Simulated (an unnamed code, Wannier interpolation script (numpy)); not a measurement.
# 2H TaS2 monolayer: intrinsic spin Hall effect

Wanted: a Wannier model of 2H TaS2 monolayer with spin–orbit coupling and its spin Hall conductivity.

Main program and level: unnamed code; PBE, plane waves, spinors with spin–orbit coupling; Wannier interpolation.

### Step 1. Starting point

The cell holds 3 atoms: 1 Ta and 2 S. Its edges and angles: a = 3.503 Å, b = 3.503 Å, c = 16.560 Å, α = 90.0°, β = 90.0°, γ = 120.0°. own sheet built from covalent radii, 13 A of vacuum; start for a relaxation. Vacuum lies along c.

Coordinates:

```cif
data_structure
_symmetry_space_group_name_H-M 'P 1'
_symmetry_Int_Tables_number 1
_cell_length_a 3.5035
_cell_length_b 3.5035
_cell_length_c 16.5600
_cell_angle_alpha 90.000
_cell_angle_beta 90.000
_cell_angle_gamma 120.000
_cell_volume 176.03
loop_
_atom_site_label
_atom_site_type_symbol
_atom_site_fract_x
_atom_site_fract_y
_atom_site_fract_z
_atom_site_occupancy
Ta1 Ta 0.00000 0.00000 0.50000 1
S2 S 0.33333 0.66667 0.60754 1
S3 S 0.33333 0.66667 0.39246 1
```

 

### Step 2. Coarse relaxation

The built sheet is only a guess, so atoms and in-plane cell are relaxed first, cheaply: no spin–orbit coupling and a coarse mesh. The height of the cell is held.

Input file input.yaml:

```yaml
crystal:
  lattice:
    - [3.5035, 0.0, 0.0]
    - [-1.75175, 3.03412, 0.0]
    - [0.0, 0.0, 16.56]
  atoms:
    - { symbol: Ta, position: [0.0, 0.0, 0.5] }
    - { symbol: S, position: [0.33333333, 0.66666667, 0.60754085] }
    - { symbol: S, position: [0.33333333, 0.66666667, 0.39245915] }
kpoints:
  mp_grid: { grid: [6, 6, 1] }
scf:
  occupations: { method: fermi_dirac, width: 0.05 }
  max_iter: 100
hamiltonian:
  xc: pbe
relax:
  adjacent_minimum: "off"
  f_tol: 0.05
  max_steps: 40
  cell: { fix: [c, alpha, beta] }
```

The run is started by

```console
> dft run input.yaml --threads 4 --pin off --max-ram 10240MiB --backend cpu --events-out ev --progress --plain --runs-dir out
```

Numbers of over 12 decimals in the logs are rounded to 6 here.

The log of the run:

```text
Engine: dft, x86_64-unknown-linux-gnu
Pseudopotentials: kind: paw
Pseudopotential: Ta, paw, valence charge 13, recommended cutoff 420 eV (normal), Ta.paw
Pseudopotential: S, paw, valence charge 6, recommended cutoff 420 eV (normal), S.paw
Functional definition: PBE
  parameter kappa = 0.804
  parameter beta = 0.066725
  exchange = pbe_x(kappa = kappa, mu = beta*pi^2/3)
[...]
F+E_penalty+E_count = -11739.56068609 eV   max|allowed force component| = 3.326e-3 eV/Å   (the final SCF, on the basis selected at the relaxed cell)
  cell:  # Å, volume = 159.7869 Å³
    - [3.337914, 0.0, 0]
    - [-1.668957, 2.890718, 0]
    - [0, 0, 16.56]
  atoms:
    - { symbol: Ta, position: [3.7007434429898756e-17, 3.2895496857430804e-17, 0.5] }
    - { symbol: S, position: [0.333333, 0.666667, 0.594588] }
    - { symbol: S, position: [0.333333, 0.666667, 0.405412] }
[key lines of the parts left out:]
SCF converged after 6 iterations
Free energy (F): -11739.560686 eV
Fermi energy:    -0.257998 eV
P = ⅓ Tr σ = -0.0055 GPa (-0.055 kbar)
```

The job ended after 6.7 s (4 threads of Intel Xeon Platinum 8488C (Sapphire Rapids), shared host; peak memory 0.47 GiB).

Step by step:

```tsv
step	energy less that of the first step (eV)	largest force component (eV/Å)	pressure (GPa)	volume (Å³)
1	0.0000	3.2160	-7.46	176.03
2	-0.9802	0.8321	-3.29	171.76
3	-1.1017	0.6430	2.12	155.23
4	-1.1383	0.2336	0.11	161.28
5	-1.1431	0.0758	-0.07	159.51
6	-1.1435	0.0036	0.00	159.79
7*	-1.1429	0.0033	-0.01	159.79
```

Relaxation steps marked * repeat the geometry before them on a plane-wave basis chosen anew for their cell, so energy and pressure can jump there.

Forces are held to the 12 operations that the run works with; a distortion that breaks them can't arise in this run.

```tsv
cell as run	before	after	change
a (Å)	3.503	3.338	-4.7 %
b (Å)	3.503	3.338	-4.7 %
```

The atoms that moved most (Å, along periodic axes as changes of fractional coordinates times the final cell, across vacuum about the mean position):

```tsv
atom	dx	dy	dz	length
S2	0.000	0.000	-0.215	0.215
S3	0.000	0.000	0.215	0.215
```

The relaxed structure:

```xyz
3
Lattice="3.3379 0.0000 0.0000 -1.6690 2.8907 0.0000 0.0000 0.0000 16.5600" Properties=species:S:1:pos:R:3
Ta    0.0000    0.0000    8.2800
S     0.0000    1.9271    9.8464
S     0.0000    1.9271    6.7136
```

### Step 3. Relaxation

A finer mesh and a tighter force limit carry the relaxation on; a new start also renews the basis for the changed cell.

Input file input.yaml:

```yaml
crystal:
  lattice:
    - [3.3379137602, 0.0, 0.0]
    - [-1.6689568801, 2.890718112, 0.0]
    - [0.0, 0.0, 16.56]
  atoms:
    - { symbol: Ta, position: [0.0, 0.0, 0.5] }
    - { symbol: S, position: [0.3333333333, 0.6666666667, 0.594587611] }
    - { symbol: S, position: [0.3333333333, 0.6666666667, 0.405412389] }
kpoints:
  mp_grid: { grid: [8, 8, 1] }
scf:
  occupations: { method: fermi_dirac, width: 0.05 }
  max_iter: 100
hamiltonian:
  xc: pbe
relax:
  adjacent_minimum: "off"
  f_tol: 0.01
  max_steps: 60
  cell: { fix: [c, alpha, beta] }
```

The log of the run:

```text
[...]
Crystal: 3 atoms, lattice volume = 159.787 Å³
Basis set: ecut = 420 eV, 3163 PW (Γ), exchange–correlation on 48×48×240 points (8 copies of the dense FFT grid, shifted against one another)
Bands: 17, of which v1, the nominal top of the filled ones, is band 13 counted from 1 (12 counted from 0)
Symmetry: 12 space group operations
[...]
k-points: 10 of 64 (time reversal used)
[...]
P = ⅓ Tr σ = 0.0005 GPa (0.005 kbar)
--- Relaxed structure (3 steps of the walk, 2 accepted, 1 SCFs on fresh bases) ---
[...]
cell:  # Å, volume = 160.2844 Å³
    - [3.343106, 2.8824196013821514e-19, 0]
    - [-1.671553, 2.895215, 0]
    - [0, 0, 16.56]
  atoms:
    - { symbol: Ta, position: [0, -2.8783559898885975e-17, 0.5] }
    - { symbol: S, position: [0.333333, 0.666667, 0.594297] }
    - { symbol: S, position: [0.333333, 0.666667, 0.405703] }
[key lines of the parts left out:]
SCF converged after 4 iterations
Free energy (F): -11739.559623 eV
Fermi energy:    -0.282651 eV
```

It took 3 s on 4 threads; peak memory 0.46 GiB; 9.8 s of CPU time.

Relaxation path:

```tsv
step	energy less that of the first step (eV)	largest force component (eV/Å)	pressure (GPa)	volume (Å³)
1	0.0000	0.0522	0.00	159.79
2	0.0006	0.0893	0.02	161.01
3	-0.0004	0.0001	0.00	160.28
4*	-0.0004	0.0001	0.00	160.28
```

Relaxation steps marked * repeat the geometry before them on a plane-wave basis chosen anew for their cell, so energy and pressure can jump there. Relaxation step 2 was tried and not accepted.

The run keeps the 12 symmetry operations that it works with, so distortions that break them were not tested.

```tsv
cell as run	before	after	change
a (Å)	3.338	3.343	+0.2 %
b (Å)	3.338	3.343	+0.2 %
```

Final coordinates:

```cif
data_structure
_symmetry_space_group_name_H-M 'P 1'
_symmetry_Int_Tables_number 1
_cell_length_a 3.3431
_cell_length_b 3.3431
_cell_length_c 16.5600
_cell_angle_alpha 90.000
_cell_angle_beta 90.000
_cell_angle_gamma 120.000
_cell_volume 160.28
loop_
_atom_site_label
_atom_site_type_symbol
_atom_site_fract_x
_atom_site_fract_y
_atom_site_fract_z
_atom_site_occupancy
Ta1 Ta 0.00000 0.00000 0.50000 1
S2 S 0.33333 0.66667 0.59430 1
S3 S 0.33333 0.66667 0.40570 1
```

### Step 4. Self-consistent run

Without spin–orbit coupling the spin Hall conductivity of a non-magnetic crystal vanishes, so the run uses two-component states. It also sets the energy scale for the windows of the Wannier step. A path through the zone is solved too, as a test for the model.

Input file input.yaml:

```yaml
crystal:
  lattice:
    - [3.3431062658, 0.0, 0.0]
    - [-1.6715531329, 2.8952149537, 0.0]
    - [0.0, 0.0, 16.56]
  atoms:
    - { symbol: Ta, position: [0.0, 0.0, 0.5] }
    - { symbol: S, position: [0.3333333333, 0.6666666667, 0.5942972427] }
    - { symbol: S, position: [0.3333333333, 0.6666666667, 0.4057027573] }
kpoints:
  mp_grid: { grid: [7, 7, 1] }
  band_path:
    path:
      - [0.0, 0.0, 0.0]
      - [0.5, 0.0, 0.0]
      - [0.3333333333, 0.3333333333, 0.0]
      - [0.0, 0.0, 0.0]
    npoints: 15
scf:
  occupations: { method: fermi_dirac, width: 0.05 }
  n_extra_bands: 13
  max_iter: 120
  lower_state_search: light
hamiltonian:
  xc: pbe
magnetization:
  noncollinear: true
  spin_orbit: true
output:
  write_bands: true
  eigenvalues: true
checkpoint:
  write: ck
```

The log of the run:

```text
[...]
non-collinear run that drives no moment, with spin-orbit: no starting moment large enough to seed its density (crystal.atoms[].spin), no starting occupations that ask for one, no magnetisation constraint and no magnetic field, so the semilocal B_xc is pinned to zero
Crystal: 3 atoms, lattice volume = 160.284 Å³
Basis set: ecut = 420 eV, 3187 PW (Γ)
Bands: 38, of which v1, the nominal top of the filled ones, is band 25 counted from 1 (24 counted from 0)
Symmetry: 12 space group operations + 12 with time reversal
[...]
k-points: 8 of 49 (time reversal used)
Projection manifold: j_resolved (fully-relativistic pseudo-atomic orbitals)
[...]
SCF iter   1: F=—  HF=-11762.701294 eV  |F-HF|=—  |Δ(HF+E_count)|=         —  Δρ=3.02e-2  dr2=1.97e0  dr2_m=0.00e0 (ungated)  ethr=3.10e-3  |M|=0.00e0 ∫|m|=0.00e0 μB  |m|>n=0.0e0 m-floor=0.0e0 τ_xc=0.0e0  β_m=1.00  ⟨swp⟩=8.2  Hψ=1829  notcnv=0  defer=30
[...]
spin=Noncollinear: LDOS preconditioning applied to the charge; magnetization (m_x, m_y, m_z) channels mix plain (no charge-response kernel on spin).
SCF iter   2: F=—  HF=-11762.345881 eV  |F-HF|=—  |Δ(HF+E_count)|=   3.55e-1  Δρ=1.80e-2  dr2=8.24e-1  dr2_m=0.00e0 (ungated)  ethr=3.10e-3  |M|=0.00e0 ∫|m|=0.00e0 μB  |m|>n=0.0e0 m-floor=0.0e0 τ_xc=0.0e0  β_m=0.84  ⟨swp⟩=4.1  Hψ=861  notcnv=0  defer=36
[...]
SCF iter   8: F=-11762.136535 eV  HF=-11762.136534 eV  |F-HF|=1.54e-7  |Δ(HF+E_count)|=   1.63e-6  Δρ=7.52e-6  dr2=5.66e-8  dr2_m=0.00e0 (ungated)  ethr=4.00e-10  |M|=0.00e0 ∫|m|=0.00e0 μB  |m|>n=0.0e0 m-floor=0.0e0 τ_xc=0.0e0  ⟨swp⟩=15.6  Hψ=1894  notcnv=0
SCF 1 converged in 8 iterations: F = -11762.136535 eV  dr2 = 5.66e-8
[...]
NSCF: frozen V_eff on 46 k-points
SCF converged after 8 iterations
Magnetization: |M| = 0.0000 μB,  M = (+0.0000, +0.0000, +0.0000) μB
Absolute magnetization: 0.0000 μB (∫|m|)
  site 0: m = (+0.0000, +0.0000, +0.0000) μB, |m| = 0.0000 μB  (R = 1.02 Å)
  site 1: m = (+0.0000, +0.0000, +0.0000) μB, |m| = 0.0000 μB  (R = 1.02 Å)
  site 2: m = (+0.0000, +0.0000, +0.0000) μB, |m| = 0.0000 μB  (R = 1.02 Å)
Free energy (F): -11762.136535 eV
[...]
Internal energy: -11762.117545 eV  (E = F + TS)
E sigma→0 (E₀):  -11762.127040 eV
Entropy (-TS):   -0.018990 eV (-6.330 meV/atom)
Fermi energy:    -0.279412 eV
[...]
--- Band table (eV; the first three rows and the last of 8) ---
  k-point 0: bands = [... 21 lower, -1.6868, -1.5423, -1.5423, 0.7590, 0.7590, 2.8525, 2.8525, 2.8674, ... 9 higher]
  k-point 1: bands = [... 21 lower, -2.0163, -1.3528, -1.3528, 0.4238, 0.4238, 2.6297, 2.6297, 2.9298, ... 9 higher]
  k-point 2: bands = [... 21 lower, -2.0015, -1.5947, -1.5947, -0.4427, -0.4427, 2.7335, 2.7335, 2.9894, ... 9 higher]
  k-point 7: bands = [... 21 lower, -3.0320, -1.9332, -1.9032, -0.0244, 0.2607, 2.3662, 2.4481, 3.7766, ... 9 higher]
```

Elapsed: 10 s, on 4 threads; peak memory 0.83 GiB; 37 s of CPU time.

In the SCF lines HF is the Harris–Foulkes energy and dr2 the Hartree energy of the density residual, in eV; the loop may stop once dr2 is under the threshold and the program's other checks hold. Hψ counts applications of the Hamiltonian.

This step gave:

- Fermi energy: -0.2794 eV

The run, held to time reversal, converged; its Fermi energy lies at -0.28 eV on this program's zero.

### Step 5. Topological invariants

The run restarts from the converged density, follows the filled states over planes of the zone, and reads parities where the symmetry of the state allows it.

input.yaml, the sections that differ from step 4:

```yaml
kpoints:
  mp_grid: { grid: [7, 7, 1] }
checkpoint:
  read: ck
output:
  topological_invariants: true
# crystal, scf, hamiltonian, magnetization: as in step 4
```

The log of the run:

```text
[...]
Crystal: 3 atoms, lattice volume = 160.284 Å³
Basis set: ecut = 420 eV, 3187 PW (Γ)
Bands: 38, of which v1, the nominal top of the filled ones, is band 25 counted from 1 (24 counted from 0)
Symmetry: 12 space group operations + 12 with time reversal
[...]
k-points: 8 of 49 (time reversal used)
[...]
smallest gap kept 0 eV, known to 2.6e-4 eV, at k = (0.2857, 0.7143, 0.0000) in reciprocal vectors, cells: 12
  smallest direct gap kept (no minimum is searched for): 0 eV, known to 2.6e-4 eV, at k = (0.0000, 0.2857, 0.0000) in reciprocal vectors
  plane       ν
  k3 = 0      –   in a cell that reaches it, or an image of one, bands 25 and 26 touch: smallest gap kept 0 eV, known to 2.6e-4 eV, at k = (0.0000, 0.2857, 0.0000) in reciprocal vectors
[key lines of the parts left out:]
Converged-ψ floor refinement (derivative, response, wavefunction or occupation consumer): ⟨swp⟩=8.1  Hψ=2533  notcnv=0
SCF converged after 3 iterations
Magnetization: |M| = 0.0000 μB,  M = (+0.0000, +0.0000, +0.0000) μB
Free energy (F): -11762.136535 eV
Fermi energy:    -0.279365 eV
```

Run time: 19 s. Hardware: 4 threads; peak memory 0.86 GiB.

Planes of the zone:

```tsv
normal	place	result
b3	centre	bands touch or are unresolved
```

With an odd number of electrons, Kramers partners tie the last filled band to the next, so the system conducts and no index is defined.

### Step 6. Overlaps and projections

The dense sums are done on a tight-binding model made from this coarse mesh. The frozen window covers the Fermi energy, where the model has to be best; the outer window reaches high to give the trial orbitals states to project on.

Trial orbitals: Ta 6s, Ta 5d, S 3s and S 3p (28 spinor functions). The windows are counted from the Fermi energy of the run before: outer to 12.3 eV above it, frozen to 3.0 eV.

input.yaml, as its differences from that of step 5:

```diff
@@ -24,2 +24,10 @@
 output:
-  topological_invariants: true
+  wannier:
+    kmesh: [5, 5, 1]
+    projections:
+      - { species: Ta, l: s, shell: 6 }
+      - { species: Ta, l: d, shell: 5 }
+      - { species: S, l: s, shell: 3 }
+      - { species: S, l: p, shell: 3 }
+    seedname: w
+    disentanglement: { window: [-14.43, 12.0], frozen_window: [-14.43, 2.72] }
```

The log of the run:

```text
[...]
Crystal: 3 atoms, lattice volume = 160.284 Å³
Basis set: ecut = 420 eV, 3187 PW (Γ)
Bands: 38, of which v1, the nominal top of the filled ones, is band 25 counted from 1 (24 counted from 0)
Symmetry: 12 space group operations + 12 with time reversal
[...]
k-points: 8 of 49 (time reversal used)
Projection manifold: j_resolved (fully-relativistic pseudo-atomic orbitals)
[...]
SCF iter   3: F=-11762.136535 eV  HF=-11762.136535 eV  |F-HF|=1.54e-9  |Δ(HF+E_count)|=   1.90e-8  Δρ=1.26e-6  dr2=3.39e-9  dr2_m=0.00e0 (ungated)  ethr=4.97e-11  |M|=0.00e0 ∫|m|=0.00e0 μB  |m|>n=0.0e0 m-floor=0.0e0 τ_xc=0.0e0  ⟨swp⟩=2.0  Hψ=923  notcnv=0
SCF 1 converged in 3 iterations: F = -11762.136535 eV  dr2 = 3.39e-9
[...]
WARN: eigensolver did not converge (k=0): 4 band(s) unlocked after 20 sweeps at ethr=1.21e-12 eV (storage-precision floor; scheduled 1.00e-12 eV) (lowest unlocked band 34, counted from 0; max residual 5.20e-2 eV among the unlocked bands, 5.20e-2 eV over every band; other slots of this pass that fall short are told together in one closing line; warning suppressed until the next SCF loop or pass starts)
WARN: eigensolver did not converge in 8 slots of this pass, the one above among them; of largest residual over every band (k=4): 4 band(s) unlocked (lowest unlocked band 34, counted from 0; max residual 8.59e-1 eV among the unlocked bands, 8.59e-1 eV over every band); of lowest unlocked band (k=0): band 34
the Wannier pass solved 8 of the 25 points of its mesh, and has the states at the others by symmetry: states obtained by the crystal's operations at points that were solved too leave a residual of 2.20e-13 eV (read by the count's bands and the next), within 1.11e-5 eV
[...]
SCF converged after 3 iterations
Magnetization: |M| = 0.0000 μB,  M = (+0.0000, +0.0000, +0.0000) μB
Absolute magnetization: 0.0000 μB (∫|m|)
  site 0: m = (+0.0000, +0.0000, +0.0000) μB, |m| = 0.0000 μB  (R = 1.02 Å)
  site 1: m = (+0.0000, +0.0000, +0.0000) μB, |m| = 0.0000 μB  (R = 1.02 Å)
  site 2: m = (+0.0000, +0.0000, +0.0000) μB, |m| = 0.0000 μB  (R = 1.02 Å)
Free energy (F): -11762.136535 eV
[...]
Internal energy: -11762.117545 eV  (E = F + TS)
E sigma→0 (E₀):  -11762.127040 eV
Entropy (-TS):   -0.018989 eV (-6.330 meV/atom)
Fermi energy:    -0.279365 eV
[...]
--- Band table (eV; the first three rows and the last of 8) ---
  k-point 0: bands = [... 21 lower, -1.6868, -1.5422, -1.5422, 0.7591, 0.7591, 2.8525, 2.8525, 2.8674, ... 9 higher]
  k-point 1: bands = [... 21 lower, -2.0162, -1.3528, -1.3528, 0.4239, 0.4239, 2.6298, 2.6298, 2.9299, ... 9 higher]
  k-point 2: bands = [... 21 lower, -2.0014, -1.5947, -1.5947, -0.4427, -0.4427, 2.7336, 2.7336, 2.9894, ... 9 higher]
  k-point 7: bands = [... 21 lower, -3.0320, -1.9331, -1.9031, -0.0244, 0.2608, 2.3663, 2.4481, 3.7767, ... 9 higher]
```

Elapsed: 11 s, on 4 threads; peak memory 0.78 GiB; 37 s of CPU time.

The run warns that some states missed the solver's threshold; the test on the path below shows whether that reached the model.

The run wrote the overlaps, projections and energies for the next step.

(Continued in part 2 of 2.)

[Logs and program files are shortened in this print: banners, set-up blocks, solver, clock and traceback lines can be left out without a mark of their own.]

[Logs are printed without paths, hosts, clocks, repeated set-up lines and the standing remarks that a program may print on its own settings, such as how far it seeks lower states.]

[Hosts, paths, dates, database ids (printed as entryN), source tags and the programs' standing remarks are cut or masked in the printed files.]

[Where a cell is said to come from a database of computed structures, the database is the Materials Project.]

[Lattice constants of own cells that a recipe calls measured were typed without a cited source.]
